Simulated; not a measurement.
# Transmission past a defect: armchair GaN nanoribbon (N = 3, H edges), Au in place of one Ga, part 5 of 5

Wanted: the relaxed defect and the transmission past it, beside the channels of the perfect wire.

DFT PBE, plane waves, PAW; relaxation of a wire's period (the session's first sound run).

So far. Step 3 (The perfect wire): At the computed energy nearest the Fermi level there are 0 channels a spin; the gap is 3.63 eV. Step 4 (Relaxation of the scattering region): The largest force component on a free atom ends at 0.057 eV/Å, under the limit of 0.06. Au ends nearest to N at 1.97 Å, N at 2.01 Å and N at 2.01 Å.

### 5. Transmission (continued)

Level of this step: DFT PBE, plane waves, PAW; transmission of a junction in a wire.

Electrostatic potential energy in the ca plane at fractional y = 0.500, with atoms of Ga and N and H and Au within 0.2 Å of it. With pseudopotentials it is smooth inside the atoms' cores, unlike the true potential.

Ten even steps from '0' (-46 eV) to '9' (2 eV), each cell a mean:
```
99999999999999999999999999999999999999999999
99999999999999999999999999999999999999999999
99999999999999999999999999999999999999999999
99999999999999999999999999999999999999999999
99999999999999999999999999999999999999999999
99999999999986899999999999986899999999999996
88999975899961689999867999972589999976999982
45688622799987555788514899997555788622899998
44462005999985444561017999986444562006999996
44574116899985444572027899986444573016899997
67899765568865667898765568875667898765557875
69999744446500389999744446500289999854445610
69999754446611489999754446621488999854446731
56788556678986555786456678987655787556678987
44462005999985444560017999986444561006999986
44574115899985444573126999986444574115999997
66789831799986667899723899986666899832899997
99999988999961699999988999971599999988999982
99999999999998999999999999998999999999999998
99999999999999999999999999999999999999999999
99999999999999999999999999999999999999999999
99999999999999999999999999999999999999999999
99999999999999999999999999999999999999999999
99999999999999999999999999999999999999999999
```
Columns run along c (16.0 Å, from fractional 0.58 to 0.98 of the cell; values clipped at the 3rd and 97th percentile), rows up along a (12.9 Å). Atoms in or near the plane, at fractional coordinates: Ga at (0.58, 0.37), Ga at (0.58, 0.63), N at (0.62, 0.38), N at (0.62, 0.62), H at (0.64, 0.31), H at (0.64, 0.69), Ga at (0.65, 0.50), N at (0.69, 0.50), H at (0.70, 0.27), H at (0.70, 0.73), Ga at (0.71, 0.37), Ga at (0.71, 0.63), N at (0.76, 0.38), N at (0.76, 0.62) and more.

The conductance is 1.6e-16 G₀, with 0 channels a spin open in the lead. The lead's Hamiltonian steps by 90.5 meV, which the program calls too much for a lead. The largest term of the program's error estimate is 654 %.

### 6. The same system on other settings: basis.ecutwfc = "550 eV" and basis.ecutrho_ratio = 9

This step: DFT PBE, plane waves, PAW; channels and complex bands of a perfect wire; changed: basis.ecutwfc = "550 eV", basis.ecutrho_ratio = 9.

System of this step: armchair GaN nanoribbon (N = 3, H edges). The cell holds 10 atoms: 3 Ga, 3 N and 4 H. Its edges and angles: a = 12.854 Å, b = 7.000 Å, c = 5.595 Å, α = 90.0°, β = 90.0°, γ = 90.0°. Vacuum lies along a and b. The structure's axis is c.

The atoms of the run on the perfect lead are kept and the input is varied, to see whether the result depends on it.

input.yaml reads:

```yaml
crystal:
  lattice:
    - [12.854, 0.0, 0.0]
    - [0.0, 7.0, 0.0]
    - [0.0, 0.0, 5.5946143094]
  atoms:
    - { symbol: Ga, position: [0.373812837, 0.5, 0.00112218] }
    - { symbol: Ga, position: [0.626212971, 0.5, 0.00112218] }
    - { symbol: "N", position: [0.380441043, 0.5, 0.32850313] }
    - { symbol: "N", position: [0.619584765, 0.5, 0.32850313] }
    - { symbol: H, position: [0.31150504, 0.5, 0.418122411] }
    - { symbol: H, position: [0.688520767, 0.5, 0.418122411] }
    - { symbol: Ga, position: [0.500012904, 0.5, 0.509731528] }
    - { symbol: "N", position: [0.500012904, 0.5, 0.840669229] }
    - { symbol: H, position: [0.268342206, 0.5, 0.864439287] }
    - { symbol: H, position: [0.731683601, 0.5, 0.864439287] }
kpoints:
  mp_grid: { grid: [1, 1, 15] }
scf:
  occupations: { method: fermi_dirac, width: 0.05 }
hamiltonian:
  xc: pbe
output:
  transmission:
    e_range: [-1.26, 1.26]
    de: 0.035
    kmesh: [1, 1]
    reduced_basis: true
    leads: [[0, 0]]
basis:
  ecutwfc: "550 eV"
  ecutrho_ratio: 9
```

Started as:

```bash
$ dft run input.yaml --threads 4 --pin off --max-ram 16384MiB --backend cpu --events-out ev --progress --plain --runs-dir out
```

Numbers of over 12 decimals in the logs are rounded to 6 here.

Output:

```text
[...]
Crystal: 10 atoms, lattice volume = 503.392 Å³
Basis set: ecut = 550 eV, 14755 PW (Γ)
Bands: 39, of which v1, the nominal top of the filled ones, is band 29 counted from 1 (28 counted from 0)
Symmetry: 4 space group operations
[...]
k-points: 8 of 15 (time reversal used)
[...]
SCF iter   1: F=—  HF=-12564.989587 eV  |F-HF|=—  |Δ(HF+E_count)|=         —  Δρ=1.83e-3  dr2=1.23e-2  ethr=1.77e-3  ⟨swp⟩=8.1  Hψ=1638  notcnv=0  defer=4
[...]
SCF iter   8: F=-12564.999913 eV  HF=-12564.999913 eV  |F-HF|=2.37e-8  |Δ(HF+E_count)|=   1.20e-7  Δρ=2.11e-6  dr2=1.85e-8  ethr=1.72e-10  ⟨swp⟩=12.4  Hψ=1334  notcnv=0
SCF 1 converged in 8 iterations: F = -12564.999913 eV  dr2 = 1.85e-8
[...]
transmission: 8 of 48 steps passed
transmission: 16 of 48 steps passed
[...]
transmission: 48 of 48 steps passed
Second SCF, for the conductance: iteration 1, dr2 1.988e-8 eV
Second SCF, for the conductance: iteration 2, dr2 5.952e-9 eV
Second SCF, for the conductance: iteration 3, dr2 1.623e-9 eV
transmission: 8 of 48 steps passed
transmission: 16 of 48 steps passed
[...]
transmission: 48 of 48 steps passed
SCF converged after 8 iterations
Free energy (F): -12564.999913 eV
[...]
Internal energy: -12564.999913 eV  (E = F + TS)
E sigma→0 (E₀):  -12564.999913 eV
Fermi energy:    -1.508636 eV
[...]
--- Band table (eV; the first three rows and the last of 8) ---
  k-point 0: bands = [... 25 lower, -4.5058, -4.4195, -3.6850, -3.3134, 0.3229, 1.2764, 1.3254, 1.3265, ... 6 higher]
  k-point 1: bands = [... 25 lower, -4.5173, -4.4338, -3.6820, -3.3406, 0.3302, 1.2626, 1.3388, 1.3429, ... 6 higher]
  k-point 2: bands = [... 25 lower, -4.5574, -4.4749, -3.6736, -3.4193, 0.3558, 1.2239, 1.3740, 1.3934, ... 6 higher]
  k-point 7: bands = [... 25 lower, -4.8467, -4.4506, -4.2422, -3.6152, 0.9705, 0.9961, 1.3942, 1.4274, ... 6 higher]
--- Transmission ---
  basis      : 1031 plane waves across, 8 finite elements along
  points     : 1, standing for a mesh of 1 x 1
[...]
crystal 0  : N3H4Ga3, at the sites [0, 0], period 5.5946 Å: whole cells are its period
[...]
channels       : 0.000000e0 a spin
[...]
slowest decay  : 0.4037 /Å at (0.0000, 0.0000)
```

It took 4.1 min on 4 threads of Arm Neoverse N1, shared host; peak memory 1.5 GiB; 14 min of CPU time.

Numbers from this step:

| Property | Result |
| --- | --- |
| slowest decay in the lead at the energy nearest the Fermi level | 0.4037 Å⁻¹ |
| band gap | 3.636 eV |

The open channels of the lead, one spin stays at 0 for energy from -1.26 to 1.26 eV.

It took 4.1 min against 2.6 min for the run it varies.

The slowest decay in the lead at the energy nearest the Fermi level and band gap stay within 0.2 % plus 0.001 of the run it varies.

Against step 3 (now cutoff 550 eV and other density grid), the free energy moves by -25.3 meV an atom. Total energies are not yet settled between these settings.

### 7. Outcome

| Item | Value |
| --- | --- |
| conductance, Au in place of one Ga | 1.6e-16 G₀ (one error term of 654 %, so a rough value at best) |

Summed over the computed window, 43 % of the lead's open channels pass the defect. The undoped leads have a gap, so the conductance at their level is exponentially small; the transmission in the bands is what a gate or doping would reach. Transport is coherent and elastic here: the atoms are frozen, so scattering by vibrations plays no part. Spin-orbit coupling is left out, which matters for the bands of heavy atoms. In 1 run the program finds the step of the lead's Hamiltonian too large, so longer leads may change the transmission. One term of the program's error estimate for a conductance, of a junction or of the perfect wire, reaches 654 % in this session. A cutoff under the files' recommended one was taken to save time; its effect on T(E) was not tested here.

[Logs are printed without paths, hosts, clocks, repeated set-up lines and the standing remarks that a program may print on its own settings, such as how far it seeks lower states.]

[Hosts, paths, dates, database ids (printed as entryN), source tags and the programs' standing remarks are cut or masked in the printed files.]
